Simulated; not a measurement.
# SnTe (Fm-3m): lattice thermal conductivity

Aim: the lattice thermal conductivity of SnTe against temperature, and which phonons carry it.

Method: DFT LDA, scalar-relativistic, plane waves, PAW; PAW set soft_1.

The database entry behind the starting cell differs from later determinations by our own check (about 0.3 % short), so it need not match the best structure at ambient conditions.

## Step 1: The starting structure

It takes space group Fm-3m (No. 225, cubic). Conventional cell: a = 6.302 Å, b = 6.302 Å, c = 6.302 Å, α = 90.00°, β = 90.00°, γ = 90.00°. Nearest to Sn lie 6 Te at 3.15 Å. Nearest to Te lie 6 Sn at 3.15 Å. Farther neighbours and most contacts between anions are not listed.

Structure file:

```cif
data_structure
_symmetry_space_group_name_H-M 'P 1'
_symmetry_Int_Tables_number 1
_cell_length_a 4.4560
_cell_length_b 4.4560
_cell_length_c 4.4560
_cell_angle_alpha 60.000
_cell_angle_beta 60.000
_cell_angle_gamma 60.000
_cell_volume 62.56
loop_
_atom_site_label
_atom_site_type_symbol
_atom_site_fract_x
_atom_site_fract_y
_atom_site_fract_z
_atom_site_occupancy
Sn1 Sn 0.00000 0.00000 0.00000 1
Te2 Te 0.50000 0.50000 0.50000 1
```

## Step 2: Probe on a coarse mesh

Before spending time, one coarse run tells the gap and the pressure of the starting cell.

The input, input.yaml:

```yaml
crystal:
  lattice:
    - [0.0, 3.15085, 3.15085]
    - [3.15085, 0.0, 3.15085]
    - [3.15085, 3.15085, 0.0]
  atoms:
    - { symbol: Sn, position: [0.0, 0.0, 0.0] }
    - { symbol: Te, position: [0.5, 0.5, 0.5] }
kpoints:
  mp_grid: { grid: [6, 6, 6] }
hamiltonian:
  xc: lda
  pseudopotentials: { kind: paw, paw: { folder: soft_1 }, xc_functional: pbe }
scf:
  occupations: { method: gaussian, width: 0.1 }
  lower_state_search: "off"
output:
  forces: true
  stress: true
  eigenvalues: true
```

On the command line:

```console
> dft run input.yaml --threads 18 --pin off --max-ram 92160MiB --backend cuda --events-out ev --progress --plain --runs-dir out --max-vram 78GiB
```

Numbers of over 12 decimals in the logs are rounded to 6 here.

The log of the run:

```text
Engine: dft, aarch64-unknown-linux-gnu
Pseudopotentials: kind: paw
Pseudopotential: Sn, paw, valence charge 14, recommended cutoff 420 eV (normal), soft_1/Sn.paw
Pseudopotential: Te, paw, valence charge 16, recommended cutoff 420 eV (normal), soft_1/Te.paw
Functional definition: SPW92
  exchange = slater_x
  correlation = pw_c
device memory: the entry about to start is reckoned to put 0.8 GiB on a device that reports 148.6 GiB free (of which the cap on the GPU budget leaves the run 78.0 GiB)
GPU FFT provider: cuFFT
GPU libraries: cuBLAS 13.8.1, cuFFT 12.4.0, cuSOLVER 12.3.2
GPU matrix products: emulated (plane waves: as basis.precision tells), large ones in fixed point in workspaces of 1.00 GiB
Crystal: 2 atoms, lattice volume = 62.562 Å³
Basis set: ecut = 420 eV, 1243 PW (Γ)
Bands: 19, of which v1, the nominal top of the filled ones, is band 15 counted from 1 (14 counted from 0)
Symmetry: 48 space group operations
Space group: Fm-3m (ITA 225), of the structure as read, at distance tolerance 4.0e-5 Å
k-points: 16 of 216
Non-local potential: Sn, projectors of the file, l = 0: 2, l = 1: 2, l = 2: 2, l = 3: 1
Non-local potential: Te, projectors of the file, l = 0: 2, l = 1: 2, l = 2: 2, l = 3: 1
PAW form: soft (Blöchl's): semilocal exchange-correlation on the pseudo side does not see the compensation charge
PAW frozen core: Sn, regenerated for the run's functional, and the local potential with it (the file was generated under x = pbe(κ = 0.804, μ = 0.219515), c = pbe(β = 0.066725))
PAW frozen core: Te, regenerated for the run's functional, and the local potential with it (the file was generated under x = pbe(κ = 0.804, μ = 0.219515), c = pbe(β = 0.066725))
PAW one-centre angular grid: Sn, 590 points (default); XC on 64 Gauss nodes
PAW one-centre angular grid: Te, 590 points (default); XC on 64 Gauss nodes
Initial density: superposition of atomic densities (chi_scale 0.1, normalization cell, long waves kept (reshape's long-wave potential 0.00 eV rms))
Initial wavefunctions: pseudopotential atomic-orbital guess
GPU buffer pool allocated for 27000 grid points (all kernels)
GPU transforms: local potential and band sums: pruned to the plane-wave sphere, on 30×30×30
Functional: x = slater, c = lda
SCF iter   1: F=—  HF=-12707.418069 eV  |F-HF|=—  |Δ(HF+E_count)|=         —  Δρ=1.05e-2  dr2=7.72e-2  ethr=3.10e-3  ⟨swp⟩=7.3  Hψ=1838  notcnv=0
preconditioner: auto → Kerker (q_TF=auto, 2.414 Å⁻¹)  [metal: Δε(μ)=0.094 eV  Ē_g=8.702 eV  σ=0.100 eV  W_gap=0.50  n_scr=14 (ndim 8)  ℏωp=14.8 eV  f_vac=0.000  D(μ)=0.33/eV (n_scr^D=0)]
SCF iter   2: F=—  HF=-12707.408259 eV  |F-HF|=—  |Δ(HF+E_count)|=   9.81e-3  Δρ=6.72e-3  dr2=3.52e-2  ethr=2.57e-4  ⟨swp⟩=1.3  Hψ=444  notcnv=0
SCF iter   3: F=—  HF=-12707.402764 eV  |F-HF|=—  |Δ(HF+E_count)|=   5.49e-3  Δρ=1.34e-3  dr2=1.60e-3  ethr=1.17e-4  ⟨swp⟩=2.0  Hψ=489  notcnv=0
SCF iter   4: F=—  HF=-12707.402908 eV  |F-HF|=—  |Δ(HF+E_count)|=   1.44e-4  Δρ=3.72e-4  dr2=1.43e-4  ethr=5.35e-6  ⟨swp⟩=1.7  Hψ=332  notcnv=0
SCF iter   5: F=—  HF=-12707.402969 eV  |F-HF|=—  |Δ(HF+E_count)|=   6.09e-5  Δρ=9.19e-5  dr2=9.24e-6  ethr=4.75e-7  ⟨swp⟩=2.0  Hψ=362  notcnv=0
SCF iter   6: F=—  HF=-12707.402930 eV  |F-HF|=—  |Δ(HF+E_count)|=   3.91e-5  Δρ=2.49e-5  dr2=5.11e-7  ethr=3.08e-8  ⟨swp⟩=2.3  Hψ=486  notcnv=0
SCF iter   7: F=-12707.402929 eV  HF=-12707.402929 eV  |F-HF|=3.02e-8  |Δ(HF+E_count)|=   1.78e-7  Δρ=7.30e-6  dr2=2.55e-8  ethr=3.33e-10  ⟨swp⟩=7.1  Hψ=1641  notcnv=0
SCF 1 converged in 7 iterations: F = -12707.402929 eV  dr2 = 2.55e-8
  greatest PAW one-centre occupation: 0.999 electrons in one spin orbital (limit 2), on the Te atom at site 1 (counted from 0), in its partial waves of l = 2
SCF converged after 7 iterations
Free energy (F): -12707.402929 eV
Harris-Foulkes:  -12707.402929 eV  (|F-HF|=3.02e-8)
Internal energy: -12707.401348 eV  (E = F + TS)
E sigma→0 (E₀):  -12707.402139 eV
Entropy (-TS):   -0.001581 eV (-0.790 meV/atom)
Fermi energy:    9.357462 eV
--- Per-component energies (eV) ---
  E_band       = -361.015332
  E_kinetic    = 340.949196
  E_local      = -2692.690311  (includes V_loc(G=0)·N_el)
  E_nonlocal   = 221.124071
  E_hartree    = 1337.613719
  E_xc         = -247.230615
  E_vxc        = -183.832787  (∫ρ·V_xc dr)
  E_paw        = -8742.780769  (= ΣΔE_a)
  E_vpaw       = -721.789706  (= ΣTr[D̂ρ^β])
  E_aug_tail   = 0.000352  (compensation charges beyond the density's cutoff)
  E_ewald      = -2925.490525
  E_core_change = 1.103533  (= ΣΔE_core)
  E_smearing   = -0.001581  (= −TS)
  E_closure    = 0.000000  (closes the sum)
  Σ components = -12707.402929   (vs F -12707.402929, Δ=0.00e0)
--- Forces (eV/Å), atoms counted from 1 ---
  atom   1  Sn    -0.00000000    -0.00000000     0.00000000
  atom   2  Te     0.00000000     0.00000000    -0.00000000
  max |Σ_I F_I| component: 4.83e-25 eV/Å
--- Stress (GPa, compression-positive) ---
       -1.509485      -0.000000       0.000000
       -0.000000      -1.509485       0.000000
        0.000000      -0.000000      -1.509485
  P = ⅓ Tr σ = -1.5095 GPa (-15.095 kbar)
--- Band table (eV; the first three rows and the last of 16) ---
  k-point 0: bands = [... 11 lower, 4.5083, 7.2456, 7.2456, 7.2456, 12.6486, 12.6486, 12.6486, 14.1959]
  k-point 1: bands = [... 11 lower, 3.4471, 7.2911, 7.2911, 7.9376, 11.6340, 11.6340, 11.6522, 14.1378]
  k-point 2: bands = [... 11 lower, 1.8093, 7.4532, 7.4532, 8.7041, 10.2967, 10.2967, 10.3094, 15.2210]
  k-point 15: bands = [... 11 lower, 2.0804, 4.1583, 5.0369, 7.4709, 11.4331, 12.8365, 14.6801, 14.9041]
```

The job ended after 1.1 s (1 × NVIDIA GB200 with 18 threads of Arm Neoverse V2, shared host; peak memory 1.1 GiB; 1.7 s of CPU time).

The column dr2 measures how far the density is from self-consistency, as an energy; F and HF (Harris–Foulkes) agree once it is small.

Numbers from this step:

```yaml
pressure: -1.509 GPa
volume_per_atom: 31.28 Å³/atom
gap_on_the_k_mesh: 0.1056 eV
```

The start is under -1.5 GPa at this level and looks like an insulator or semiconductor on this mesh.

## Step 3: Relaxation

Phonons are second derivatives about a minimum, so cell and atoms are relaxed first, inside the symmetry of the start.

input.yaml, the sections that differ from step 2:

```yaml
kpoints:
  mp_grid: { grid: [10, 10, 10] }
scf:
  occupations: { method: gaussian, width: 0.01 }
  lower_state_search: "off"
relax:
  adjacent_minimum: "off"
  f_tol: 0.005
  max_steps: 80
  cell: { stress_tol: 0.05 }
# crystal, hamiltonian, output: as in step 2
```

The log of the run:

```text
[...]
Crystal: 2 atoms, lattice volume = 62.562 Å³
Basis set: ecut = 420 eV, 1243 PW (Γ)
Bands: 19, of which v1, the nominal top of the filled ones, is band 15 counted from 1 (14 counted from 0)
Symmetry: 48 space group operations
[...]
k-points: 47 of 1000
[...]
SCF iter   1: F=—  HF=-12707.416033 eV  |F-HF|=—  |Δ(HF+E_count)|=         —  Δρ=1.06e-2  dr2=7.91e-2  ethr=3.10e-3  ⟨swp⟩=7.4  Hψ=5045  notcnv=0
[...]
SCF iter   2: F=—  HF=-12707.402815 eV  |F-HF|=—  |Δ(HF+E_count)|=   1.32e-2  Δρ=5.02e-3  dr2=1.90e-2  ethr=2.64e-4  ⟨swp⟩=2.3  Hψ=1737  notcnv=0
[...]
SCF iter   6: F=-12707.400880 eV  HF=-12707.400880 eV  |F-HF|=9.69e-9  |Δ(HF+E_count)|=   8.54e-8  Δρ=4.03e-6  dr2=5.86e-9  ethr=3.33e-10  ⟨swp⟩=6.3  Hψ=4423  notcnv=0
SCF 1 converged in 6 iterations: F = -12707.400880 eV  dr2 = 5.86e-9
[...]
relax step   1: F+E_penalty+E_count = -12707.40087974 eV  Δ(F+E_penalty+E_count) = +0.000e0 eV  max|allowed force component| = 1.853e-25 eV/Å  Δτ_max = 0.0000 Å  P = -1.497 GPa  Ω = 62.562 Å³  (6 SCF iters, dr2 threshold 1.00e-7 eV, accepted)
[...]
Crystal: 2 atoms, lattice volume = 59.871 Å³
Basis set: ecut = 420 eV, 1211 PW (Γ)
[...]
iter 1 solved again at ethr=5.51e-6 eV; its pass at ethr=3.10e-3 eV (dr2=1.65e-3 eV) is discarded
[...]
SCF iter   2: F=—  HF=-12707.409294 eV  |F-HF|=—  |Δ(HF+E_count)|=   3.55e-4  Δρ=5.85e-4  dr2=3.59e-4  ethr=5.51e-6  ⟨swp⟩=2.0  Hψ=1097  notcnv=0
[...]
SCF iter   6: F=-12707.409257 eV  HF=-12707.409257 eV  |F-HF|=1.64e-11  |Δ(HF+E_count)|=   3.45e-9  Δρ=2.51e-7  dr2=2.52e-11  ethr=2.06e-11  ⟨swp⟩=2.1  Hψ=3773  notcnv=0
SCF 2 converged in 6 iterations: F = -12707.409257 eV  dr2 = 2.52e-11
relax step   2: F+E_penalty+E_count = -12707.40925693 eV  Δ(F+E_penalty+E_count) = -8.377e-3 eV  max|allowed force component| = 1.443e-25 eV/Å  Δτ_max = 0.0000 Å  P = +0.640 GPa  Ω = 59.871 Å³  energy of the carried Pulay correction = +4.559e-4 eV  (6 SCF iters, dr2 threshold 2.00e-7 eV, accepted)
[...]
Crystal: 2 atoms, lattice volume = 60.653 Å³
[...]
SCF iter   6: F=-12707.410579 eV  HF=-12707.410579 eV  |F-HF|=6.55e-11  |Δ(HF+E_count)|=  1.69e-10  Δρ=2.65e-7  dr2=8.13e-11  ethr=1.29e-12  ⟨swp⟩=1.5  Hψ=3384  notcnv=0
SCF 3 converged in 6 iterations: F = -12707.410579 eV  dr2 = 8.13e-11
relax step   3: F+E_penalty+E_count = -12707.41057932 eV  Δ(F+E_penalty+E_count) = -1.322e-3 eV  max|allowed force component| = 4.914e-27 eV/Å  Δτ_max = 0.0000 Å  P = -0.035 GPa  Ω = 60.653 Å³  energy of the carried Pulay correction = +3.200e-4 eV  (6 SCF iters, dr2 threshold 2.00e-7 eV, accepted)
[...]
SCF iter   1: F=—  HF=-12707.410193 eV  |F-HF|=—  |Δ(HF+E_count)|=         —  Δρ=3.00e-5  dr2=1.02e-7  ethr=3.40e-7  ⟨swp⟩=3.0  Hψ=7830  notcnv=0
eigensolver tolerance schedule: the retry pair's looser diagonalisation over-reported the residual by 1000.34 of it (diagonalisation noise at 0.12 of the residual, at the tolerance the schedule requests for it); recorded, not acted on — ethr = c·dr2/N_el stays at c = 1.0e-1
[...]
SCF iter   2: F=—  HF=-12707.410271 eV  |F-HF|=—  |Δ(HF+E_count)|=   7.80e-5  Δρ=1.33e-5  dr2=1.79e-8  ethr=3.39e-10  ⟨swp⟩=2.1  Hψ=1606  notcnv=0
[...]
SCF iter   6: F=-12707.410271 eV  HF=-12707.410271 eV  |F-HF|=1.82e-12  |Δ(HF+E_count)|=  1.27e-11  Δρ=8.58e-9  dr2=2.12e-14  ethr=1.00e-12  ⟨swp⟩=4.1  Hψ=4088  notcnv=0
SCF 4 converged in 6 iterations: F = -12707.410271 eV  dr2 = 2.12e-14
relax step   4: F+E_penalty+E_count = -12707.41027129 eV  Δ(F+E_penalty+E_count) = +3.080e-4 eV  max|allowed force component| = 1.026e-29 eV/Å  Δτ_max = 0.0000 Å  P = -0.036 GPa  Ω = 60.653 Å³  stress off target by 3.64e-2 GPa  SCF on the basis re-selected at this cell (its energy is not comparable with the rows above)  (6 SCF iters)
basis re-selected at this cell: Δ(F+E_penalty+E_count) = +3.080e-4 eV, ΔP = -0.002 GPa vs the last step (what re-selecting the basis moved, of the pressure what is left beyond the Pulay correction that the steps carried, after the strain that the cell walked since its last selection, with what the two solves' SCF thresholds leave and, on support functions, any second-order correction that the steps lacked; it is no m [...]
SCF converged after 6 iterations
Free energy (F): -12707.410271 eV
[...]
Internal energy: -12707.410271 eV  (E = F + TS)
E sigma→0 (E₀):  -12707.410271 eV
Fermi energy:    9.866451 eV
[...]
--- Stress (GPa, compression-positive) ---
       -0.036387      -0.000000      -0.000000
       -0.000000      -0.036387       0.000000
       -0.000000       0.000000      -0.036387
  P = ⅓ Tr σ = -0.0364 GPa (-0.364 kbar)
--- Band table (eV; the first three rows and the last of 47) ---
  k-point 0: bands = [... 11 lower, 5.1161, 7.6415, 7.6415, 7.6415, 13.1979, 13.1979, 13.1979, 14.6239]
  k-point 1: bands = [... 11 lower, 4.6008, 7.6567, 7.6567, 8.0124, 12.7221, 12.7221, 12.7401, 14.5285]
  k-point 2: bands = [... 11 lower, 3.5740, 7.7099, 7.7099, 8.6176, 11.8293, 11.8293, 11.8826, 14.6717]
  k-point 46: bands = [... 11 lower, 2.3554, 4.5791, 5.1374, 8.4824, 11.2619, 13.7288, 15.1598, 15.5438]
--- Relaxed structure (3 steps of the walk, 3 accepted, 1 SCFs on fresh bases) ---
  F+E_penalty+E_count = -12707.41027129 eV   max|allowed force component| = 1.026e-29 eV/Å   (the final SCF, on the basis selected at the relaxed cell)
  cell:  # Å, volume = 60.6529 Å³
    - [0, 3.118463, 3.118463]
    - [3.118463, 0, 3.118463]
    - [3.118463, 3.118463, 0]
  atoms:
    - { symbol: Sn, position: [0, 0, 0] }
    - { symbol: Te, position: [0.500000, 0.500000, 0.500000] }
```

Run time: 3.5 s. Hardware: 1 × NVIDIA GB200 with 18 threads; peak memory 1.1 GiB; 7.8 s of CPU time.

The steps of the relaxation:

| step | energy less that of the first step (eV) | largest force component (eV/Å) | pressure (GPa) | volume (Å³) |
| --- | --- | --- | --- | --- |
| 1 | 0.0000 | 0.0000 | -1.50 | 62.56 |
| 2 | -0.0084 | 0.0000 | 0.64 | 59.87 |
| 3 | -0.0097 | 0.0000 | -0.03 | 60.65 |
| 4* | -0.0094 | 0.0000 | -0.04 | 60.65 |

Relaxation steps marked * repeat the geometry before them on a plane-wave basis chosen anew for their cell, so energy and pressure can jump there.

The run keeps the 48 symmetry operations that it works with, so distortions that break them were not tested.

| conventional cell, symmetrised | before | after | change |
| --- | --- | --- | --- |
| a (Å) | 6.302 | 6.237 | -1.0 % |
| b (Å) | 6.302 | 6.237 | -1.0 % |
| c (Å) | 6.302 | 6.237 | -1.0 % |
| volume (Å³/atom) | 31.28 | 30.33 | -3.1 % |

The relaxed structure:

```xyz
2
Lattice="0.0000 3.1185 3.1185 3.1185 0.0000 3.1185 3.1185 3.1185 0.0000" Properties=species:S:1:pos:R:3 pbc="T T T"
Sn    0.0000    0.0000    0.0000
Te    3.1185    3.1185    3.1185
```

This step gave:

```
pressure          : -0.03639 GPa
gap on the k-mesh : 0.1962 eV
volume per atom   : 30.33 Å³/atom
```

The relaxation ends with a pressure of -0.04 GPa.

## Step 4: Tight relaxation

The relaxation is repeated with tighter thresholds on force and stress, since phonons are sensitive to what is left; a change of mesh or smearing in the input moves the cell too.

input.yaml, the sections that differ from step 3:

```yaml
crystal:
  lattice:
    - [0.0, 3.1184627306, 3.1184627306]
    - [3.1184627306, 0.0, 3.1184627306]
    - [3.1184627306, 3.1184627306, 0.0]
  atoms:
    - { symbol: Sn, position: [0.0, 0.0, 0.0] }
    - { symbol: Te, position: [0.5, 0.5, 0.5] }
kpoints:
  mp_grid: { grid: [12, 12, 12] }
relax:
  adjacent_minimum: "off"
  f_tol: 0.001
  max_steps: 60
  cell: { stress_tol: 0.01 }
# hamiltonian, scf, output: as in step 3
```

The log of the run:

```text
[...]
Crystal: 2 atoms, lattice volume = 60.653 Å³
Basis set: ecut = 420 eV, 1243 PW (Γ)
Bands: 19, of which v1, the nominal top of the filled ones, is band 15 counted from 1 (14 counted from 0)
Symmetry: 48 space group operations
[...]
k-points: 72 of 1728
[...]
k-point 71: bands = [... 11 lower, 2.2951, 4.8490, 4.8490, 9.0360, 10.6562, 14.4889, 14.4889, 16.0013]
--- Relaxed structure (3 steps of the walk, 3 accepted, 1 SCFs on fresh bases) ---
[...]
cell:  # Å, volume = 60.6169 Å³
    - [0, 3.117845, 3.117845]
    - [3.117845, 0, 3.117845]
    - [3.117845, 3.117845, 0]
  atoms:
    - { symbol: Sn, position: [0, 0, 0] }
    - { symbol: Te, position: [0.5, 0.5, 0.5] }
[key lines of the parts left out:]
SCF converged after 9 iterations
Free energy (F): -12707.410450 eV
Fermi energy:    9.876845 eV
P = ⅓ Tr σ = -0.0001 GPa (-0.001 kbar)
```

Elapsed: 3.9 s, on 1 × NVIDIA GB200 with 18 threads; peak memory 1.1 GiB.

Little changed from the start: no atom moved by 0.005 Å and no cell edge by 0.1 %.

Numbers from this step:

* pressure: -6.52e-5 GPa
* gap on the k-mesh: 0.1982 eV
* volume per atom: 30.31 Å³/atom

The residual pressure is -6.5e-5 GPa, small enough for phonons.

## Step 5: A faulty attempt

This input was changed on purpose, to see how the program answers.

The input, input.yaml:

```yaml
crystal:
  lattice:
    - [0.0, 3.1178453546, 3.1178453546]
    - [3.1178453546, 0.0, 3.1178453546]
    - [3.1178453546, 3.1178453546, 0.0]
  atoms:
    - { symbol: Sn, position: [0.0, 0.0, 0.0] }
    - { symbol: Te, position: [0.5, 0.5, 0.5] }
kpoints:
  mp_grid: { grid: [14, 14, 14] }
hamiltonian:
  xc: lda
  pseudopotentials: { kind: paw, paw: { folder: soft_1 }, xc_functional: pbe }
scf:
  occupations: { method: gaussian, width: 0.01 }
  lower_state_search: "off"
  max_iter: 100
output:
  eigenvalues: true
phonons:
  supercell: [2, 2, 2]
  dielectric: false
  third_order: { supercell: [2, 2, 2], pair_cutoff: 3.268 }
  lattice_thermal_conductivity:
    qmesh: [9, 9, 9]
    temperatures: [-10, 0, 300]
    isotope_mass_variance:
      - { species: Sn, variance: 0.0003341 }
      - { species: Te, variance: 0.0002839 }
```

The log of the run:

```text
Error: invalid value for `phonons.lattice_thermal_conductivity.temperatures`: every temperature must be finite and > 0; got -10 K
```

Run time: 0.03 s. Hardware: 18 threads; peak memory 0.035 GiB.

The input was rejected at the start.

The program's message: “Error: invalid value for `phonons.lattice_thermal_conductivity.temperatures`: every temperature must be finite and > 0; got -10 K”

The fault put into the input: a temperature of 0 K or below.

(Part 1 of 3 ends here.)

[Logs are printed without paths, hosts, clocks, repeated set-up lines and the standing remarks that a program may print on its own settings, such as how far it seeks lower states.]

[Hosts, paths, dates, database ids (printed as entryN), source tags and the programs' standing remarks are cut or masked in the printed files.]

[A step with changed settings may run another functional than the one named; its input shows which.]
